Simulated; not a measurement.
# How many bands does the GW gap of ZnCdTeSe (zincblende [001] superlattice) need?

How do accuracy and time trade against each other in G0W0 on ZnCdTeSe (zincblende [001] superlattice)?

Program: an electronic-structure code. Level of theory: G0W0 on LDA, plane waves, PAW. Results are calculated unless marked as measured.

**1. Starting point**

The cell holds 12 atoms: 3 Cd, 3 Se, 3 Zn and 3 Te. Cell: a = 4.249 Å, b = 4.236 Å, c = 17.996 Å, α = 90.0°, β = 90.0°, γ = 90.0°. It derives from CdSe. Regions: CdSe, 6 atoms (3 Cd and 3 Se); ZnTe, 6 atoms (3 Zn and 3 Te). The structure's axis is c.

Structure file:

```cif
data_structure
_symmetry_space_group_name_H-M 'P 1'
_symmetry_Int_Tables_number 1
_cell_length_a 4.2493
_cell_length_b 4.2361
_cell_length_c 17.9960
_cell_angle_alpha 90.000
_cell_angle_beta 90.000
_cell_angle_gamma 90.000
_cell_volume 323.93
loop_
_atom_site_label
_atom_site_type_symbol
_atom_site_fract_x
_atom_site_fract_y
_atom_site_fract_z
_atom_site_occupancy
Cd1 Cd 0.00000 0.00000 0.04677 1
Se2 Se 0.50000 0.00000 0.13032 1
Cd3 Cd 0.50000 0.50000 0.21444 1
Se4 Se 0.00000 0.50000 0.29762 1
Cd5 Cd 0.00000 0.00000 0.38154 1
Se6 Se 0.50000 0.00000 0.46537 1
Zn7 Zn 0.50000 0.50000 0.53557 1
Te8 Te 0.00000 0.50000 0.61802 1
Zn9 Zn 0.00000 0.00000 0.70108 1
Te10 Te 0.50000 0.00000 0.78400 1
Zn11 Zn 0.50000 0.50000 0.86741 1
Te12 Te 0.00000 0.50000 0.94963 1
```

The structure was relaxed with LDA. The runs that relaxed it are not among those shown. Spin-orbit coupling is left out unless a step names it. The default PAW set here is soft_2. Its files were made with PBE.

**2. 244 empty bands, screening to 48 eV**

Now the one-shot GW correction: screening in the RPA, then the self-energy of the levels asked for.

The input, input.yaml:

```yaml
crystal:
  lattice:
    - [4.2492964036, 0.0, 0.0]
    - [0.0, 4.236069047, 0.0]
    - [0.0, 0.0, 17.9959569019]
  atoms:
    - { symbol: Cd, position: [0.0, 0.0, 0.0467697432] }
    - { symbol: Se, position: [0.5, 0.0, 0.1303222771] }
    - { symbol: Cd, position: [0.5, 0.5, 0.2144357046] }
    - { symbol: Se, position: [0.0, 0.5, 0.2976188101] }
    - { symbol: Cd, position: [0.0, 0.0, 0.3815426286] }
    - { symbol: Se, position: [0.5, 0.0, 0.4653665666] }
    - { symbol: Zn, position: [0.5, 0.5, 0.5355704829] }
    - { symbol: Te, position: [0.0, 0.5, 0.6180159297] }
    - { symbol: Zn, position: [0.0, 0.0, 0.7010753836] }
    - { symbol: Te, position: [0.5, 0.0, 0.7839960361] }
    - { symbol: Zn, position: [0.5, 0.5, 0.8674105993] }
    - { symbol: Te, position: [0.0, 0.5, 0.9496250356] }
kpoints:
  mp_grid: { grid: [4, 4, 2] }
hamiltonian:
  xc: lda
scf:
  occupations: { method: fixed }
gw:
  n_empty_bands: 244
  ecut_chi: 48
  qp_bands: [v4, c4]
  qp_kpoints: band_edges
  screening: { model: contour_deformation }
```

On the command line:

```
$ dft run input.yaml --threads 3 --pin off --max-ram 92160MiB --backend cuda --events-out ev --progress --plain --runs-dir out --devices 1 --max-vram 13GiB
```

Numbers of over 12 decimals in the logs are rounded to 6 here.

Output:

```text
GPUs: using 1 of 1 available (devices: 1).
Engine: dft, x86_64-unknown-linux-gnu
Pseudopotentials: kind: paw
Pseudopotential: Cd, paw, valence charge 20, recommended cutoff 420 eV (normal), Cd.paw
Pseudopotential: Se, paw, valence charge 16, recommended cutoff 420 eV (normal), Se.paw
Pseudopotential: Zn, paw, valence charge 12, recommended cutoff 420 eV (normal), Zn.paw
Pseudopotential: Te, paw, valence charge 16, recommended cutoff 420 eV (normal), Te.paw
Functional definition: SPW92
  exchange = slater_x
  correlation = pw_c
device memory: the entry about to start is reckoned to put 5.2 GiB on a device that reports 52.1 GiB free (of which the cap on the GPU budget leaves the run 13.0 GiB)
GPU FFT provider: cuFFT
GPU libraries: cuBLAS 13.8.2, cuFFT 12.4.0, cuSOLVER 12.3.4
Crystal: 12 atoms, lattice volume = 323.933 Å³
Basis set: ecut = 420 eV, 6269 PW (Γ)
Bands: 116, of which v1, the nominal top of the filled ones, is band 96 counted from 1 (95 counted from 0)
Symmetry: 4 space group operations
Space group: Pmm2 (ITA 25), of the structure as read, at distance tolerance 6.9e-5 Å
k-points: 18 of 32
Non-local potential: Cd, projectors of the file, l = 0: 3, l = 1: 2, l = 2: 2, l = 3: 1
Non-local potential: Se, projectors of the file, l = 0: 2, l = 1: 2, l = 2: 3, l = 3: 1
Non-local potential: Zn, projectors of the file, l = 0: 2, l = 1: 2, l = 2: 3, l = 3: 1
Non-local potential: Te, projectors of the file, l = 0: 2, l = 1: 2, l = 2: 2, l = 3: 2
PAW form: soft (Blöchl's): semilocal exchange-correlation on the pseudo side does not see the compensation charge
PAW frozen core: Cd, regenerated for the run's functional, and the local potential with it (the file was generated under x = pbe(κ = 0.804, μ = 0.219515), c = pbe(β = 0.066725))
PAW frozen core: Se, regenerated for the run's functional, and the local potential with it (the file was generated under x = pbe(κ = 0.804, μ = 0.219515), c = pbe(β = 0.066725))
PAW frozen core: Zn, regenerated for the run's functional, and the local potential with it (the file was generated under x = pbe(κ = 0.804, μ = 0.219515), c = pbe(β = 0.066725))
PAW frozen core: Te, regenerated for the run's functional, and the local potential with it (the file was generated under x = pbe(κ = 0.804, μ = 0.219515), c = pbe(β = 0.066725))
PAW one-centre angular grid: Cd, 590 points (default); XC on 64 Gauss nodes
PAW one-centre angular grid: Se, 590 points (default); XC on 64 Gauss nodes
PAW one-centre angular grid: Zn, 590 points (default); XC on 64 Gauss nodes
PAW one-centre angular grid: Te, 590 points (default); XC on 64 Gauss nodes
Initial density: superposition of atomic densities (neutral atoms: chi_scale 0, normalization atom), corrected by the library's trained network
Initial wavefunctions: pseudopotential atomic-orbital guess
GPU buffer pool allocated for 112500 grid points (all kernels)
GPU transforms: local potential and band sums: pruned to the plane-wave sphere, on 30×30×125
Functional: x = slater, c = lda
SCF iter   1: F=—  HF=-70729.297028 eV  |F-HF|=—  |Δ(HF+E_count)|=         —  Δρ=5.99e-3  dr2=8.82e-2  ethr=1.77e-3  ⟨swp⟩=5.2  Hψ=6394  notcnv=0  defer=306
preconditioner: auto → Resta (q_TF=auto, 2.501 Å⁻¹)  ε∞=4.7  [insulator: Δε(μ)=0.534 eV  Ē_g=11.154 eV  n_scr=86 (ndim 8)  ℏωp=21.4 eV  f_vac=0.143  ε∞_Penn≈4.7]
SCF iter   2: F=—  HF=-70729.272701 eV  |F-HF|=—  |Δ(HF+E_count)|=   2.43e-2  Δρ=2.50e-3  dr2=1.36e-2  ethr=4.59e-5  ⟨swp⟩=2.0  Hψ=3344  notcnv=0  defer=324
SCF iter   3: F=—  HF=-70729.270543 eV  |F-HF|=—  |Δ(HF+E_count)|=   2.16e-3  Δρ=1.08e-3  dr2=2.41e-3  ethr=7.11e-6  ⟨swp⟩=2.0  Hψ=2487  notcnv=0  defer=324
SCF iter   4: F=—  HF=-70729.270485 eV  |F-HF|=—  |Δ(HF+E_count)|=   5.74e-5  Δρ=5.18e-4  dr2=6.44e-4  ethr=1.25e-6  ⟨swp⟩=2.0  Hψ=2522  notcnv=0  defer=324
SCF iter   5: F=—  HF=-70729.270209 eV  |F-HF|=—  |Δ(HF+E_count)|=   2.76e-4  Δρ=1.25e-4  dr2=5.84e-5  ethr=3.35e-7  ⟨swp⟩=2.0  Hψ=2520  notcnv=0  defer=294
SCF iter   6: F=—  HF=-70729.270224 eV  |F-HF|=—  |Δ(HF+E_count)|=   1.55e-5  Δρ=4.25e-5  dr2=7.81e-6  ethr=3.04e-8  ⟨swp⟩=2.4  Hψ=2950  notcnv=0  defer=250
SCF iter   7: F=—  HF=-70729.270228 eV  |F-HF|=—  |Δ(HF+E_count)|=   3.67e-6  Δρ=1.85e-5  dr2=1.18e-6  ethr=4.07e-9  ⟨swp⟩=2.0  Hψ=3351  notcnv=0  defer=251
SCF iter   8: F=—  HF=-70729.270228 eV  |F-HF|=—  |Δ(HF+E_count)|=   2.24e-7  Δρ=1.05e-5  dr2=2.64e-7  ethr=6.16e-10  ⟨swp⟩=2.0  Hψ=3351  notcnv=0  defer=251
SCF iter   9: F=-70729.270228 eV  HF=-70729.270228 eV  |F-HF|=3.92e-8  |Δ(HF+E_count)|=   3.20e-8  Δρ=3.75e-6  dr2=4.58e-8  ethr=5.21e-11  ⟨swp⟩=11.9  Hψ=10545  notcnv=0
SCF 1 converged in 9 iterations: F = -70729.270228 eV  dr2 = 4.58e-8
  greatest PAW one-centre occupation: 1.000 electrons in one spin orbital (limit 2), on the Cd atom at site 0 (counted from 0), in its partial waves of l = 0
device memory: the entry about to start is reckoned to put 6.1 GiB (of the 6.3 GiB reckoned in all, the device holds 0.2 GiB already) on a device that reports 53.3 GiB free (of which the cap on the GPU budget leaves the run 12.8 GiB)
NSCF: frozen V_eff on 18 k-points
[...]
`?` marks the rows in doubt; gw_qp.tsv's column doubts and the gw_qp event give each row's grounds
    ik  band        ε_KS         Σx   Σc(E_QP)       V_xc       Z   E_QP_lin       E_QP  E_QP is
     0    93      6.9477   -18.3144     2.1370   -16.1426  0.7361     6.9129     6.9130  root
     0    94      7.5245   -19.3498     1.7488   -17.6888  0.7467     7.6118     7.6123  root
     0    95      7.6549   -19.5036     1.9925   -17.5337  0.7447     7.6774     7.6774  root
     0    96      7.7796   -19.0259     1.9123   -17.1658  0.7453     7.8317     7.8320  root
     0    97      8.2852   -10.1582    -2.9279   -14.1532  0.7656     9.2411     9.3523  root ?
     0    98      9.8806    -8.3260    -3.5429   -12.4846  0.7535    10.5590    10.4964  root ?
     0    99     10.0409    -8.2422    -3.5922   -12.4342  0.7552    10.6968    10.6406  root ?
     0   100     10.0871    -8.1559    -3.5423   -12.3085  0.7557    10.7524    10.6975  root ?
     1    93      7.1651   -19.3384     2.2054   -17.1459  0.7384     7.1779     7.1779  root
     1    94      7.1939   -19.4904     2.2249   -17.3125  0.7387     7.2406     7.2408  root
     1    95      7.5725   -19.1586     1.9615   -17.1916  0.7441     7.5669     7.5669  root
     1    96      7.7303   -18.7405     1.8894   -16.8942  0.7448     7.7733     7.7735  root
     1    97      8.9942   -11.6582    -2.6194   -14.9376  0.7575     9.7284     9.6542  root ?
     1    98      9.3038   -10.6573    -3.0554   -14.7946  0.7510    10.2686    10.3858  root ?
     1    99      9.9791    -7.6919    -3.5533   -11.8012  0.7586    10.5800    10.5350  root
     1   100     10.0469    -7.8154    -3.6009   -11.9870  0.7572    10.6662    10.6177  root
     2    93      6.9316   -18.5847     2.1813   -16.3773  0.7366     6.9055     6.9055  root
     2    94      6.9801   -18.7219     2.0245   -16.7168  0.7404     6.9994     6.9995  root
     2    95      7.1130   -18.3161     1.8847   -16.4398  0.7424     7.1213     7.1214  root
     2    96      7.4544   -19.1033     2.0262   -17.0807  0.7428     7.4580     7.4580  root
     2    97      9.5538    -9.4835    -3.2218   -13.7322  0.7581    10.4413    10.5807  root ?
     2    98      9.7578    -9.1517    -3.3931   -13.5913  0.7577    10.6894    10.8042  root ?
     2    99     10.3250    -9.5106    -3.5517   -14.1330  0.7513    11.3038    11.3956  root
     2   100     10.4554    -8.1291    -3.7219   -12.4904  0.7542    11.1639    11.0949  root ?
     3    93      6.8963   -18.6347     2.0576   -16.5971  0.7390     6.9162     6.9162  root
     3    94      7.0933   -19.2862     2.2451   -17.0684  0.7381     7.1205     7.1205  root
     3    95      7.1281   -18.3939     1.8841   -16.5150  0.7425     7.1333     7.1333  root
     3    96      7.4197   -18.9193     2.0053   -16.9034  0.7426     7.4091     7.4091  root
     3    97      9.4199    -9.4124    -3.1911   -13.6316  0.7593    10.3079    10.4480  root ?
     3    98     10.0843    -9.4205    -3.4895   -13.9809  0.7545    11.0589    11.1551  root
     3    99     10.3808    -9.2304    -3.4944   -13.7525  0.7503    11.2727    11.4085  root ?
     3   100     10.4136    -8.9334    -3.5077   -13.4604  0.7510    11.2786    11.4328  root ?
     4    93      6.4854   -19.0769     2.5166   -16.5668  0.7309     6.4919     6.4919  root
     4    94      6.8062   -18.0977     2.1338   -15.8953  0.7369     6.7373     6.7376  root
     4    95      6.8176   -18.0512     2.1208   -15.8772  0.7362     6.7642     6.7643  root
     4    96      6.8759   -17.8851     2.0966   -15.7566  0.7365     6.8440     6.8440  root
     4    97      9.7974    -9.3573    -3.3628   -13.7501  0.7564    10.7019    10.8274  root ?
     4    98      9.8834    -9.1964    -3.4244   -13.6542  0.7571    10.7927    10.9168  root ?
     4    99      9.9913    -9.0871    -3.4730   -13.6044  0.7577    10.9200    11.0358  root ?
     4   100     10.0501    -9.3104    -3.4575   -13.8101  0.7542    10.9859    11.0923  root ?
[...]
5    97      9.4003    -8.9515    -3.3458   -13.3276  0.7621    10.2922    10.4306  root ?
     5    98      9.6250    -8.8506    -3.4260   -13.3215  0.7612    10.5484    10.6699  root ?
     5    99     10.5151    -9.3625    -3.6304   -14.0578  0.7473    11.4664    11.5800  root ?
[...]
6    97      9.5557    -9.3572    -3.2482   -13.6314  0.7562    10.4425    10.5817  root ?
     6    98      9.6672    -9.0802    -3.3511   -13.4652  0.7578    10.5718    10.7011  root ?
     6    99     10.2404    -9.2631    -3.5293   -13.8413  0.7529    11.1812    11.2894  root ?
     6   100     10.4740    -8.5663    -3.4642   -13.0157  0.7522    11.2552    11.4592  root ?
[...]
7    97      9.4083    -9.3014    -3.1977   -13.5251  0.7583    10.2925    10.4343  root ?
[...]
12   100     10.1476    -9.3932    -3.4519   -13.8863  0.7557    11.0766    11.1887  root ?
[...]
13    97      9.3033    -8.7870    -3.3347   -13.1478  0.7602    10.1866    10.3294  root ?
    13    98      9.6950    -8.9663    -3.4498   -13.4639  0.7614    10.6237    10.7428  root ?
    13    99     10.2869    -9.0224    -3.5926   -13.6508  0.7478    11.2017    11.3227  root ?
    13   100     10.6899    -9.0654    -3.7157   -13.8475  0.7455    11.6472    11.7563  root ?
[...]
16    98     10.1055    -6.7486    -3.4831   -10.6582  0.7665    10.5591    10.5320  root
    16    99     10.2903    -8.8220    -3.5690   -13.0426  0.7577    11.0138    10.9419  root ?
    16   100     10.4456    -8.5754    -3.5836   -12.8004  0.7567    11.1557    11.0869  root ?
    17    93      5.2855   -16.4991     2.4749   -13.9194  0.7165     5.1798     5.1806  root
    17    94      5.3193   -16.8463     2.4813   -14.2227  0.7167     5.1753     5.1770  root
    17    95      5.3584   -16.6803     2.4615   -14.1079  0.7169     5.2465     5.2474  root
    17    96      5.4283   -15.9310     2.2593   -13.5787  0.7208     5.3347     5.3353  root
    17    97     10.3993    -7.0879    -3.5296   -11.0581  0.7612    10.8715    10.8398  root
    17    98     10.4176    -6.9845    -3.5239   -10.9336  0.7612    10.8701    10.8428  root
    17    99     10.4584    -8.8999    -3.2931   -13.1635  0.7541    11.1944    11.4289  root ?
    17   100     10.5374    -6.9940    -3.6029   -11.0777  0.7630    11.0689    11.0182  root
[key lines of the parts left out:]
SCF converged after 9 iterations
Free energy (F): -70729.270228 eV
Fermi energy:    7.779618 eV
```

Elapsed: 46 s, on 1 × NVIDIA H100 80GB HBM3 (shared by 6 runs) with 3 threads of AMD EPYC 7R13 (Zen 3), shared host; peak memory 2.2 GiB.

The column dr2 measures how far the density is from self-consistency, as an energy; F and HF (Harris–Foulkes) agree once it is small.

This step gave:

```yaml
bands_summed: 340
rpa_eps_infinity_on_this_mesh_eigenvalues: 14.15, 19.88, 25.83
plane_waves_in_the_screening_matrix: 265
q_points_in_the_mesh: 32
g0w0_gap_on_the_mesh: 1.520 eV
k_of_the_valence_top: 0, 0, 0
k_of_the_conduction_bottom: 0, 0, 0
starting_gap_on_the_mesh: 0.5056 eV
z_at_the_valence_top: 0.7453
z_at_the_conduction_bottom: 0.7656
least_direct_g0w0_gap_on_the_computed_points: 1.520 eV
```

The gap on the mesh goes from 0.51 eV to 1.52 eV, a correction of +1.01 eV. The program marks an edge row as in doubt. Between the two edge states, bare exchange in place of the xc potential would open the gap by 5.86 eV, and correlation takes back 4.84 eV.

**3. 966 empty bands, screening to 120 eV**

Bands and screening cutoff are moved together, since each hides the error of the other.

input.yaml, as its differences from that of step 2:

```diff
@@ -25,4 +25,4 @@
 gw:
-  n_empty_bands: 244
-  ecut_chi: 48
+  n_empty_bands: 966
+  ecut_chi: 120.0
   qp_bands: [v4, c4]
```

Output:

```text
GPUs: using 1 of 1 available (devices: 1).
[...]
GPU FFT provider: cuFFT
GPU libraries: cuBLAS 13.8.2, cuFFT 12.4.0, cuSOLVER 12.3.4
Crystal: 12 atoms, lattice volume = 323.933 Å³
Basis set: ecut = 420 eV, 6269 PW (Γ)
Bands: 116, of which v1, the nominal top of the filled ones, is band 96 counted from 1 (95 counted from 0)
[... 1 set-up line as in the run before ...]
[...]
k-points: 18 of 32
[...]
GPU buffer pool allocated for 112500 grid points (all kernels)
[...]
SCF iter   1: F=—  HF=-70729.297028 eV  |F-HF|=—  |Δ(HF+E_count)|=         —  Δρ=5.99e-3  dr2=8.82e-2  ethr=1.77e-3  ⟨swp⟩=5.2  Hψ=6394  notcnv=0  defer=306
[...]
SCF iter   9: F=-70729.270228 eV  HF=-70729.270228 eV  |F-HF|=3.92e-8  |Δ(HF+E_count)|=   3.20e-8  Δρ=3.75e-6  dr2=4.58e-8  ethr=5.21e-11  ⟨swp⟩=11.9  Hψ=10545  notcnv=0
SCF 1 converged in 9 iterations: F = -70729.270228 eV  dr2 = 4.58e-8
[...]
NSCF: frozen V_eff on 18 k-points
[...]
G₀W₀ screening: q 1/18
[... further progress lines ...]
SCF converged after 9 iterations
Free energy (F): -70729.270228 eV
[...]
Internal energy: -70729.270228 eV  (E = F + TS)
E sigma→0 (E₀):  -70729.270228 eV
Fermi energy:    7.779618 eV
[...]
--- Band table (eV; the first three rows and the last of 18) ---
  k-point 0: bands = [... 92 lower, 6.9477, 7.5245, 7.6549, 7.7796, 8.2852, 9.8806, 10.0409, 10.0871, ... 16 higher]
  k-point 1: bands = [... 92 lower, 7.1651, 7.1939, 7.5725, 7.7303, 8.9942, 9.3038, 9.9791, 10.0469, ... 16 higher]
  k-point 2: bands = [... 92 lower, 6.9316, 6.9801, 7.1130, 7.4544, 9.5538, 9.7578, 10.3250, 10.4554, ... 16 higher]
  k-point 17: bands = [... 92 lower, 5.2855, 5.3193, 5.3584, 5.4283, 10.3993, 10.4176, 10.4584, 10.5374, ... 16 higher]
[...]
0    93      6.9477   -18.3144     1.7656   -16.1426  0.7321     6.5186     6.5416  root
     0    94      7.5245   -19.3498     1.3310   -17.6888  0.7412     7.1832     7.1945  root
     0    95      7.6549   -19.5036     1.5929   -17.5337  0.7397     7.2604     7.2777  root
     0    96      7.7796   -19.0259     1.4987   -17.1658  0.7404     7.4031     7.4184  root
     0    97      8.2852   -10.1582    -3.5277   -14.1532  0.7636     8.7941     8.7524  root
     0    98      9.8806    -8.3260    -3.8169   -12.4846  0.7519    10.2360    10.2224  root
     0    99     10.0409    -8.2422    -3.8524   -12.4342  0.7537    10.3933    10.3804  root
     0   100     10.0871    -8.1559    -3.8120   -12.3085  0.7539    10.4412    10.4277  root
[...]
17    97     10.3993    -7.0879    -3.7301   -11.0581  0.7603    10.6446    10.6393  root
    17    98     10.4176    -6.9845    -3.7195   -10.9336  0.7603    10.6519    10.6471  root
    17    99     10.4584    -8.8999    -3.8932   -13.1635  0.7519    10.8457    10.8288  root
    17   100     10.5374    -6.9940    -3.7969   -11.0777  0.7621    10.8324    10.8242  root
```

It took 3.4 min on 1 × NVIDIA H100 80GB HBM3 (shared by 6 runs) with 3 threads; peak memory 6.8 GiB.

Numbers from this step:

- bands summed: 1062
- RPA ε∞ on this mesh (eigenvalues): 14.11, 19.85, 25.78
- plane waves in the screening matrix: 949
- q-points in the mesh: 32
- G0W0 gap on the mesh: 1.334 eV
- k of the valence top: 0, 0, 0
- k of the conduction bottom: 0, 0, 0
- starting gap on the mesh: 0.5056 eV
- Z at the valence top: 0.7404
- Z at the conduction bottom: 0.7636
- least direct G0W0 gap on the computed points: 1.334 eV

Against the run with 4×4×2 mesh, 244 empty bands, screening to 48 eV, the gap moves by −0.19 eV.

**4. The runs together**

Times are wall times on 1 × NVIDIA H100 80GB HBM3 (shared by 6 runs) with 3 threads of AMD EPYC 7R13 (Zen 3), shared host, good to a factor of about two.

```
 mesh        files            frequency  bands summed  cutoff (eV)  start (eV)  G0W0 (eV)     time  host memory (GiB)
4×4×2  default PAW  contour deformation           340           48       0.506      1.520     46 s                2.2
4×4×2  default PAW  contour deformation          1062          120       0.506      1.334  3.4 min                6.8
```

How the two edges are built up, in eV (the quasiparticle level is the starting level plus Σx plus Σc less Vxc):

| run | edge | start | Σx | Σc | Vxc | Z | QP |
| --- | --- | --- | --- | --- | --- | --- | --- |
| 340 bands | valence top | 7.78 | -19.03 | 1.91 | -17.17 | 0.75 | 7.83 |
| 340 bands | conduction bottom | 8.29 | -10.16 | -2.93 | -14.15 | 0.77 | 9.35 |
| 1062 bands | valence top | 7.78 | -19.03 | 1.50 | -17.17 | 0.74 | 7.42 |
| 1062 bands | conduction bottom | 8.29 | -10.16 | -3.53 | -14.15 | 0.76 | 8.75 |

**5. What came out**

- 340 bands, 48 eV: 1.520 eV
- 1062 bands, 120 eV: 1.334 eV
- mesh and start: 4×4×2, LDA

**Reading.** From 340 to 1062 bands the gap moves by −0.19 eV while the time grows 4.5-fold. Σc changes by −0.41 eV at the valence top and −0.60 eV at the conduction bottom, so the levels themselves move more than the gap between them. The 4×4×2 mesh is coarse for this cell (its supercell is 17 Å along the shortest edge). The RPA ε∞ on it, from the LDA start, is 14.11, 19.85 and 25.78; such meshes misread the long-range screening, most where the gap is narrow. The many-body steps are scalar-relativistic: spin-orbit coupling is not in them.

[Paths, hosts, dates, memory and timing lines, banners, echoed tables and standing remarks are left out of the program output.]

[Logs are printed without paths, hosts, clocks, repeated set-up lines and the standing remarks that a program may print on its own settings, such as how far it seeks lower states.]

[Runs of the session that timed out or met a known fault of the program may be left out.]

[Cells called generated may have been cut or substituted from an entry of the Crystallography Open Database or the Materials Project.]

[Hosts, paths, dates, database ids (printed as entryN), source tags and the programs' standing remarks are cut or masked in the printed files.]
